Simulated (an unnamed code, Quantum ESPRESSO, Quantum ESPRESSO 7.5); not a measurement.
# STM maps of graphene, 3×3 cell, one C replaced by N

What would a tunnelling microscope show on graphene, 3×3 cell, one C replaced by N at either bias?

Program: Quantum ESPRESSO 7.5. Level of theory: plane-wave DFT, PBEsol, GBRV ultrasoft pseudopotentials (geometry and cross-check by the unnamed code with PAW datasets; geometry under PBE). Results are calculated unless marked as measured.

## Step 1: Set-up

The cell holds 18 atoms: 1 N and 17 C. Cell: a = 7.401 Å, b = 7.401 Å, c = 15.000 Å, α = 90.0°, β = 90.0°, γ = 120.0°. It derives from C. Vacuum lies along c.

## Step 2: Relaxation with the unnamed code

The geometry comes first, from a plane-wave PAW code, so that the later runs on this slab share one structure.

Input file input.yaml:

```yaml
crystal:
  lattice:
    - [7.401, 0.0, 0.0]
    - [-3.7005, 6.4094540134, 0.0]
    - [0.0, 0.0, 15.0]
  atoms:
    - { symbol: "N", position: [0.2222222222, 0.1111111111, 0.5], spin: 1.0 }
    - { symbol: C, position: [0.2222222222, 0.4444444444, 0.5] }
    - { symbol: C, position: [0.2222222222, 0.7777777778, 0.5] }
    - { symbol: C, position: [0.5555555556, 0.1111111111, 0.5] }
    - { symbol: C, position: [0.5555555556, 0.4444444444, 0.5] }
    - { symbol: C, position: [0.5555555556, 0.7777777778, 0.5] }
    - { symbol: C, position: [0.8888888889, 0.1111111111, 0.5] }
    - { symbol: C, position: [0.8888888889, 0.4444444444, 0.5] }
    - { symbol: C, position: [0.8888888889, 0.7777777778, 0.5] }
    - { symbol: C, position: [0.1111111111, 0.2222222222, 0.5] }
    - { symbol: C, position: [0.1111111111, 0.5555555556, 0.5] }
    - { symbol: C, position: [0.1111111111, 0.8888888889, 0.5] }
    - { symbol: C, position: [0.4444444444, 0.2222222222, 0.5] }
    - { symbol: C, position: [0.4444444444, 0.5555555556, 0.5] }
    - { symbol: C, position: [0.4444444444, 0.8888888889, 0.5] }
    - { symbol: C, position: [0.7777777778, 0.2222222222, 0.5] }
    - { symbol: C, position: [0.7777777778, 0.5555555556, 0.5] }
    - { symbol: C, position: [0.7777777778, 0.8888888889, 0.5] }
magnetization:
  spin_polarized: true
kpoints:
  mp_grid: { grid: [4, 4, 1] }
hamiltonian:
  xc: pbe
scf:
  occupations: { method: fermi_dirac, width: 0.05 }
  convergence: { dr2_threshold: 1.0e-08 }
relax:
  f_tol: 0.02
output:
  write_potential: true
  write_density: true
  volumetric_format: npy
```

Command:

```
dft run input.yaml --threads 4 --pin off --max-ram 8192MiB --backend cpu --events-out ev --progress --plain --runs-dir out
```

Numbers of over 12 decimals in the logs are rounded to 6 here.

The program printed:

```text
Engine: dft, aarch64-unknown-linux-gnu
Pseudopotentials: kind: paw
Pseudopotential: N, paw, valence charge 5, recommended cutoff 420 eV (normal), N.paw
Pseudopotential: C, paw, valence charge 4, recommended cutoff 420 eV (normal), C.paw
Functional definition: PBE
  parameter kappa = 0.804
  parameter beta = 0.066725
  exchange = pbe_x(kappa = kappa, mu = beta*pi^2/3)
  correlation = pbe_c(beta = beta)
Crystal: 18 atoms, lattice volume = 711.546 Å³
Basis set: ecut = 420 eV, 13875 PW (Γ), exchange–correlation on 100×100×216 points (8 copies of the dense FFT grid, shifted against one another)
Bands: 55, of which v1, the nominal top of the filled ones, is band 37 counted from 1 (36 counted from 0)
Symmetry: 12 space group operations
Space group: P-6m2 (ITA 187), of the structure as read, at distance tolerance 8.9e-5 Å
Magnetic group: BNS 187.209 (UNI 1439), of the structure as read, at distance tolerance 8.9e-5 Å
k-points: 4 of 16 (time reversal used)
Non-local potential: N, projectors of the file, l = 0: 2, l = 1: 2, l = 2: 1
Non-local potential: C, projectors of the file, l = 0: 2, l = 1: 2, l = 2: 1
PAW form: soft (Blöchl's): semilocal exchange-correlation on the pseudo side does not see the compensation charge
PAW one-centre angular grid: N, 110 points (default); XC on 64 Gauss nodes
PAW one-centre angular grid: C, 110 points (default); XC on 64 Gauss nodes
Initial density: superposition of atomic densities (neutral atoms: chi_scale 0, normalization atom)
Starting moments: Σ|m| = 1 μB on 1 of 18 sites
Initial wavefunctions: pseudopotential atomic-orbital guess
Functional: x = pbe(κ = 0.804, μ = 0.219515), c = pbe(β = 0.066725)
SCF iter   1: F=—  HF=-4658.209542 eV  |F-HF|=—  |Δ(HF+E_count)|=         —  Δρ=3.12e-2 (↑3.06e-2 ↓3.12e-2)  dr2=2.47e1  dr2_m=3.58e-1  M=0.186 μB ∫|m|=0.324 μB  β_m=0.30  ethr=3.10e-3  ⟨swp⟩=9.5  Hψ=2639  notcnv=0  defer=49
preconditioner: auto → LDOS  [metal: Δε(μ)=0.107 eV  Ē_g=15.970 eV  σ=0.050 eV  W_gap=0.49  n_scr=68 (ndim 8)  ℏωp=11.8 eV  f_vac=0.708  D(μ)=3.38/eV (n_scr^D=4)]
spin=Collinear: LDOS preconditioning applied to the charge; magnetization (m = ρ↑ − ρ↓) channel mixes plain (no charge-response kernel on spin).
SCF iter   2: F=—  HF=-4652.541998 eV  |F-HF|=—  |Δ(HF+E_count)|=    5.67e0  Δρ=2.01e-2 (↑1.98e-2 ↓2.01e-2)  dr2=1.04e1  dr2_m=2.07e-1  M=0.164 μB ∫|m|=0.274 μB  β_m=0.30  ethr=3.10e-3  ⟨swp⟩=2.4  Hψ=868  notcnv=0  defer=79
preconditioner: auto → Resta (q_TF=auto, 1.867 Å⁻¹)  ε∞=1.6  [insulator: Δε(μ)=0.119 eV  Ē_g=15.817 eV  σ=0.050 eV  W_gap=0.54  n_scr=68 (ndim 8)  ℏωp=11.9 eV  f_vac=0.718  D(μ)=3.03/eV (n_scr^D=4)  ε∞_Penn≈1.6  vacuum switching on, ρ_ref=1.8e-2 e/Å³]
spin=Collinear: Resta preconditioning applied to the charge; magnetization (m = ρ↑ − ρ↓) channel mixes plain (no charge-response kernel on spin).
SCF iter   3: F=—  HF=-4648.659788 eV  |F-HF|=—  |Δ(HF+E_count)|=    3.88e0  Δρ=5.59e-3 (↑5.59e-3 ↓5.07e-3)  dr2=1.29e-1  dr2_m=1.19e-1  M=0.174 μB ∫|m|=0.258 μB  β_m=0.30  ethr=3.10e-3  ⟨swp⟩=6.0  Hψ=1314  notcnv=0  defer=82
SCF iter   4: F=—  HF=-4648.783587 eV  |F-HF|=—  |Δ(HF+E_count)|=   1.24e-1  Δρ=3.88e-3 (↑3.67e-3 ↓3.88e-3)  dr2=4.05e-2  dr2_m=7.07e-2  M=0.147 μB ∫|m|=0.214 μB  β_m=0.30  ethr=1.76e-4  ⟨swp⟩=6.9  Hψ=1019  notcnv=0  defer=83
SCF iter   5: F=—  HF=-4648.868241 eV  |F-HF|=—  |Δ(HF+E_count)|=   8.47e-2  Δρ=2.65e-3 (↑2.65e-3 ↓2.50e-3)  dr2=6.24e-3  dr2_m=4.15e-2  M=0.122 μB ∫|m|=0.181 μB  β_m=0.30  ethr=5.55e-5  ⟨swp⟩=5.8  Hψ=854  notcnv=0  defer=82
SCF iter   6: F=—  HF=-4648.883415 eV  |F-HF|=—  |Δ(HF+E_count)|=   1.52e-2  Δρ=1.98e-3 (↑1.98e-3 ↓1.94e-3)  dr2=6.12e-4  dr2_m=2.49e-2  M=0.104 μB ∫|m|=0.154 μB  β_m=0.30  ethr=8.55e-6  ⟨swp⟩=4.6  Hψ=767  notcnv=0  defer=82
SCF iter   7: F=—  HF=-4648.890007 eV  |F-HF|=—  |Δ(HF+E_count)|=   6.59e-3  Δρ=1.53e-3 (↑1.51e-3 ↓1.53e-3)  dr2=9.02e-5  dr2_m=1.51e-2  M=0.088 μB ∫|m|=0.132 μB  β_m=0.30  ethr=8.39e-7  ⟨swp⟩=2.2  Hψ=773  notcnv=0  defer=83
Mixer restart at iter 7: flushing history
spin-set hold released at iteration 7 (site moments contracting): the magnetisation degrees of freedom join the quasi-Newton model from the next iteration; the mixer history was flushed
SCF iter   8: F=—  HF=-4648.894024 eV  |F-HF|=—  |Δ(HF+E_count)|=   4.02e-3  Δρ=1.20e-3 (↑1.19e-3 ↓1.20e-3)  dr2=3.87e-5  dr2_m=9.27e-3  M=0.074 μB ∫|m|=0.113 μB  β_m=0.60  ethr=1.24e-7  ⟨swp⟩=3.1  Hψ=848  notcnv=0  defer=83
SCF iter   9: F=—  HF=-4648.900542 eV  |F-HF|=—  |Δ(HF+E_count)|=   6.52e-3  Δρ=1.92e-4 (↑1.57e-4 ↓1.92e-4)  dr2=7.97e-5  dr2_m=1.91e-4  M=0.024 μB ∫|m|=0.041 μB  β_m=0.77  ethr=5.30e-8  ⟨swp⟩=4.0  Hψ=1153  notcnv=0  defer=83
SCF iter  10: F=—  HF=-4648.900787 eV  |F-HF|=—  |Δ(HF+E_count)|=   2.44e-4  Δρ=1.08e-4 (↑1.08e-4 ↓7.25e-5)  dr2=2.59e-4  dr2_m=2.77e-5  M=0.012 μB ∫|m|=0.023 μB  β_m=0.66  ethr=5.30e-8  ⟨swp⟩=3.0  Hψ=893  notcnv=0  defer=83
SCF iter  11: F=—  HF=-4648.900756 eV  |F-HF|=—  |Δ(HF+E_count)|=   3.05e-5  Δρ=4.31e-5 (↑4.12e-5 ↓4.31e-5)  dr2=8.90e-6  dr2_m=1.04e-5  M=0.008 μB ∫|m|=0.016 μB  β_m=0.81  ethr=5.30e-8  ⟨swp⟩=3.0  Hψ=797  notcnv=0  defer=83
SCF iter  12: F=—  HF=-4648.900772 eV  |F-HF|=—  |Δ(HF+E_count)|=   1.59e-5  Δρ=2.76e-5 (↑1.33e-5 ↓2.76e-5)  dr2=4.05e-6  dr2_m=2.02e-6  M=0.003 μB ∫|m|=0.008 μB  β_m=0.80  ethr=1.22e-8  ⟨swp⟩=2.1  Hψ=718  notcnv=0  defer=83
SCF iter  13: F=—  HF=-4648.900774 eV  |F-HF|=—  |Δ(HF+E_count)|=   2.15e-6  Δρ=1.59e-5 (↑1.59e-5 ↓8.08e-6)  dr2=9.56e-7  dr2_m=8.10e-7  M=0.002 μB ∫|m|=0.005 μB  β_m=0.89  ethr=5.54e-9  ⟨swp⟩=2.0  Hψ=648  notcnv=0  defer=83
SCF iter  14: F=—  HF=-4648.900776 eV  |F-HF|=—  |Δ(HF+E_count)|=   1.43e-6  Δρ=7.23e-6 (↑7.23e-6 ↓3.06e-6)  dr2=4.55e-7  dr2_m=1.18e-7  M=0.001 μB ∫|m|=0.002 μB  β_m=0.72  ethr=1.31e-9  ⟨swp⟩=2.0  Hψ=655  notcnv=0  defer=83
SCF iter  15: F=—  HF=-4648.900776 eV  |F-HF|=—  |Δ(HF+E_count)|=   1.45e-7  Δρ=1.51e-6 (↑1.51e-6 ↓1.40e-6)  dr2=6.05e-9  dr2_m=1.32e-8  M=0.000 μB ∫|m|=0.001 μB  β_m=0.82  ethr=1.37e-11  ⟨swp⟩=7.4  Hψ=2850  notcnv=0
SCF iter  16: F=—  HF=-4648.900776 eV  |F-HF|=—  |Δ(HF+E_count)|=   2.51e-8  Δρ=6.78e-7 (↑6.78e-7 ↓5.54e-7)  dr2=8.17e-9  dr2_m=1.10e-9  M=0.000 μB ∫|m|=0.000 μB  β_m=0.68  ethr=8.29e-12  ⟨swp⟩=8.2  Hψ=2439  notcnv=0
SCF iter  17: F=—  HF=-4648.900776 eV  |F-HF|=—  |Δ(HF+E_count)|=  8.47e-10  Δρ=3.28e-7 (↑2.83e-7 ↓3.28e-7)  dr2=6.24e-10  dr2_m=5.25e-10  M=-0.000 μB ∫|m|=0.000 μB  β_m=0.72  ethr=8.29e-12  ⟨swp⟩=7.6  Hψ=2259  notcnv=0
[...]
preconditioner: auto → Resta (q_TF=auto, 1.867 Å⁻¹)  ε∞=1.7  [insulator: Δε(μ)=0.234 eV  Ē_g=14.591 eV  σ=0.050 eV  W_gap=0.82  n_scr=68 (ndim 8)  ℏωp=11.9 eV  f_vac=0.737  D(μ)=2.47/eV (n_scr^D=2)  ε∞_Penn≈1.7  vacuum switching on, ρ_ref=1.5e-2 e/Å³]
spin=Collinear: Resta preconditioning applied to the charge; magnetization (m = ρ↑ − ρ↓) channel mixes plain (no charge-response kernel on spin).
SCF iter   2: F=—  HF=-4648.918185 eV  |F-HF|=—  |Δ(HF+E_count)|=   3.97e-4  Δρ=1.33e-4 (↑1.33e-4 ↓1.33e-4)  dr2=2.77e-4  dr2_m=5.44e-9  M=-0.000 μB ∫|m|=0.000 μB  β_m=0.38  ethr=2.37e-6  ⟨swp⟩=2.8  Hψ=757  notcnv=0  defer=81
SCF iter   3: F=—  HF=-4648.918114 eV  |F-HF|=—  |Δ(HF+E_count)|=   7.07e-5  Δρ=6.22e-5 (↑6.21e-5 ↓6.22e-5)  dr2=4.85e-5  dr2_m=4.84e-10  M=0.000 μB ∫|m|=0.000 μB  β_m=0.49  ethr=3.80e-7  ⟨swp⟩=2.4  Hψ=614  notcnv=0  defer=81
SCF iter   4: F=—  HF=-4648.918112 eV  |F-HF|=—  |Δ(HF+E_count)|=   2.50e-6  Δρ=1.45e-5 (↑1.45e-5 ↓1.45e-5)  dr2=5.73e-6  dr2_m=4.11e-10  M=0.000 μB ∫|m|=0.000 μB  β_m=0.47  ethr=6.64e-8  ⟨swp⟩=2.1  Hψ=629  notcnv=0  defer=81
SCF iter   5: F=—  HF=-4648.918110 eV  |F-HF|=—  |Δ(HF+E_count)|=   1.74e-6  Δρ=3.82e-6 (↑3.75e-6 ↓3.82e-6)  dr2=2.41e-7  dr2_m=1.04e-10  M=0.000 μB ∫|m|=0.000 μB  β_m=0.61  ethr=7.84e-9  ⟨swp⟩=2.0  Hψ=637  notcnv=0  defer=81
SCF iter   6: F=—  HF=-4648.918110 eV  |F-HF|=—  |Δ(HF+E_count)|=   4.88e-8  Δρ=1.20e-6 (↑1.17e-6 ↓1.20e-6)  dr2=3.81e-8  dr2_m=2.75e-11  M=0.000 μB ∫|m|=0.000 μB  β_m=0.54  ethr=3.30e-10  ⟨swp⟩=2.0  Hψ=651  notcnv=0  defer=81
SCF iter   7: F=-4648.918110 eV  HF=-4648.918110 eV  |F-HF|=2.57e-10  |Δ(HF+E_count)|=   5.61e-9  Δρ=3.88e-7 (↑3.64e-7 ↓3.88e-7)  dr2=2.25e-9  dr2_m=1.21e-11  M=0.000 μB ∫|m|=0.000 μB  ethr=1.37e-11  ⟨swp⟩=8.0  Hψ=2425  notcnv=0
the starting moments were not kept: the SCF closed with an absolute magnetisation of 6.6e-6 μB, where they sum to 1 μB in size (1 site). That is at most 0.1 of that sum. Measured as dr2_m measures the in/out step, that magnetisation stands 2.9e-12 eV from none, at or under the dr2_threshold of 1.0e-8 eV: it is no larger than a step whose dr2_m would equal this threshold.
SCF 3 converged in 7 iterations: F = -4648.918110 eV  dr2 = 2.25e-9
  greatest PAW one-centre occupation: 0.780 electrons in one spin orbital (limit 2), on the N atom at site 0 (counted from 0), in its partial waves of l = 0
relax step   3: F+E_penalty+E_count = -4648.91811020 eV  Δ(F+E_penalty+E_count) = -2.874e-3 eV  max|allowed force component| = 5.994e-3 eV/Å  Δτ_max = 0.0033 Å  (7 SCF iters, accepted)
NSCF: frozen V_eff on 4 k-points
the search or the solves at the SCF's close seem to have found levels that the self-consistency loop had missed (the run counts 6). By its estimate they hold under 1e-12 electrons; where the run keeps them, the occupations were computed again with them
WARN: The output density's exchange-correlation potential varies sharply where the density is thin. Do not read a vacuum level from v_tot or v_xc, or from such a field of the output density. On a cell that repeats whose density bears no net charge and no dipole along the vacuum's axis use v_es (v_loc + v_h of the components); under efield.dipole_correction with no amplitude use v_es + v_field, which holds any externa [...]
SCF converged after 7 iterations
Magnetization: 0.0000 μB (36.5000 up, 36.5000 down)
Absolute magnetization: 0.0000 μB (∫|ρ↑−ρ↓|, with the PAW one-centre terms)
Spin contamination: 0.0000 ħ² per cell (⟨S²⟩ above its minimum at these occupations)
Per-site moments (μB) at R_I (Å): [(7.251220921928301e-8, 0.584839), (-1.1866811221968952e-7, 0.586447), (-1.186681122173113e-7, 0.586447), (-1.1866811220804545e-7, 0.586447), (-1.1866811221923035e-7, 0.586447), (-6.990994209812835e-8, 0.587133), (-1.1866811220560543e-7, 0.586447), (5.762053557311918e-7, 0.586153), (-1.1866811221518622e-7, 0.586447), (2.2957405645549626e-7, 0.584839), (-2.2401211454245988e-7, 0.586153), (2.2957405645862578e-7, 0.584839), (2.2957405646057377e-7, 0.584839), (2.075857336059681e-7, 0.586810), (2.0758573362180114e-7, 0.586810), (-2.2401211452366242e-7, 0.586153), (-2.2401211453763653e-7, 0.586153), (2.0758573362595108e-7, 0.586810)]
Free energy (F): -4648.918110 eV
Harris-Foulkes:  -4648.918110 eV  (|F-HF|=2.57e-10)
Internal energy: -4648.894700 eV  (E = F + TS)
E sigma→0 (E₀):  -4648.906405 eV
Entropy (-TS):   -0.023410 eV (-1.301 meV/atom)
Fermi energy:    -0.805217 eV
--- Per-component energies (eV) ---
  E_band       = -810.314133
  E_kinetic    = 1673.354502
  E_local      = -21966.752997  (includes V_loc(G=0)·N_el)
  E_nonlocal   = 507.192921
  E_hartree    = 10096.647646
  E_xc         = -872.947488
  E_vxc        = -1082.532008  (∫ρ·V_xc dr)
  E_paw        = -1816.231329  (= ΣΔE_a)
  E_vpaw       = -134.872130  (= ΣTr[D̂ρ^β])
  E_aug_tail   = 0.000237  (compensation charges beyond the density's cutoff)
  E_ewald      = 7729.841807
  E_smearing   = -0.023410  (= −TS)
  E_closure    = -0.000000  (closes the sum)
  Σ components = -4648.918110   (vs F -4648.918110, Δ=0.00e0)
--- Forces (eV/Å), atoms counted from 1 ---
  atom   1  N      0.00000000    -0.00000000     0.00000000
  atom   2  C      0.00599376     0.00077274     0.00000000
  atom   3  C      0.00366609     0.00480438     0.00000000
  atom   4  C     -0.00232767    -0.00557712     0.00000000
  atom   5  C     -0.00599376     0.00077274     0.00000000
  atom   6  C      0.00000000    -0.00000000     0.00000000
  atom   7  C      0.00232767    -0.00557712     0.00000000
  atom   8  C     -0.00000000    -0.00000000     0.00000000
  atom   9  C     -0.00366609     0.00480438     0.00000000
  atom  10  C     -0.00317178     0.00183123    -0.00000000
  atom  11  C     -0.00343405    -0.00198265    -0.00000000
  atom  12  C      0.00000000    -0.00366246    -0.00000000
  atom  13  C      0.00317178     0.00183123    -0.00000000
  atom  14  C     -0.00000000    -0.00369899    -0.00000000
  atom  15  C     -0.00320342     0.00184949    -0.00000000
  atom  16  C     -0.00000000     0.00396530    -0.00000000
  atom  17  C      0.00343405    -0.00198265    -0.00000000
  atom  18  C      0.00320342     0.00184949    -0.00000000
  max |Σ_I F_I| component: 2.65e-17 eV/Å
--- Band table (eV; the first three rows and the last of 8) ---
  k-point 0 ↑: bands = [... 33 lower, -5.0469, -2.5093, -1.8157, -1.8157, -1.7404, 1.5107, 1.9617, 2.4348, ... 14 higher]
  k-point 1 ↑: bands = [... 33 lower, -5.0039, -3.4646, -3.1222, -0.9208, -0.4909, 0.7615, 1.6764, 1.7340, ... 14 higher]
  k-point 2 ↑: bands = [... 33 lower, -4.4863, -4.3175, -4.0620, -0.5353, 0.2537, 0.6290, 0.7708, 0.8252, ... 14 higher]
  k-point 3 ↓: bands = [... 33 lower, -4.4080, -4.1380, -3.6446, -0.6871, -0.1133, 0.2052, 0.8874, 2.1780, ... 14 higher]
--- Relaxed structure (3 steps of the walk, 3 accepted, 0 SCFs on fresh bases) ---
  F+E_penalty+E_count = -4648.91811020 eV   max|allowed force component| = 5.994e-3 eV/Å
  atoms:
    - { symbol: N, position: [0.222222, 0.111111, 0.500000] }
    - { symbol: C, position: [0.222576, 0.443524, 0.500000] }
    - { symbol: C, position: [0.222576, 0.779052, 0.500000] }
    - { symbol: C, position: [0.554281, 0.110757, 0.500000] }
    - { symbol: C, position: [0.554281, 0.443524, 0.500000] }
    - { symbol: C, position: [0.555556, 0.777778, 0.500000] }
    - { symbol: C, position: [0.889809, 0.110757, 0.500000] }
    - { symbol: C, position: [0.888889, 0.444444, 0.500000] }
    - { symbol: C, position: [0.889809, 0.779052, 0.500000] }
    - { symbol: C, position: [0.111621, 0.221713, 0.500000] }
    - { symbol: C, position: [0.110589, 0.555294, 0.500000] }
    - { symbol: C, position: [0.111621, 0.889908, 0.500000] }
    - { symbol: C, position: [0.443425, 0.221713, 0.500000] }
    - { symbol: C, position: [0.444520, 0.555707, 0.500000] }
    - { symbol: C, position: [0.444520, 0.888813, 0.500000] }
    - { symbol: C, position: [0.778039, 0.222744, 0.500000] }
    - { symbol: C, position: [0.778039, 0.555294, 0.500000] }
    - { symbol: C, position: [0.777626, 0.888813, 0.500000] }
```

The job ended after 23 s (4 threads of Arm Neoverse V2, shared host; peak memory 1.2 GiB; 85 s of CPU time).

The steps of the relaxation:

```
step  energy less that of the first step (eV)  largest force component (eV/Å)
   1                                   0.0000                          0.5482
   2                                  -0.0145                          0.2185
   3                                  -0.0173                          0.0060
```

Read from the output:

```
free energy             : -4648.9181 eV
energy at zero smearing : -4648.9064 eV
smearing term TS        : 0.02341 eV
Fermi energy            : -0.8052 eV
symmetry operations     : 12
```

(Continued in part 2 of 4.)

[Logs are printed without paths, hosts, clocks, repeated set-up lines and the standing remarks that a program may print on its own settings, such as how far it seeks lower states.]

[Hosts, paths, dates, database ids (printed as entryN), source tags and the programs' standing remarks are cut or masked in the printed files.]

[Maps of the electrostatic potential energy from the unnamed code leave out the sawtooth potential of an applied field or a dipole correction, so their vacuum need not be flat; planar profiles and work functions include it.]
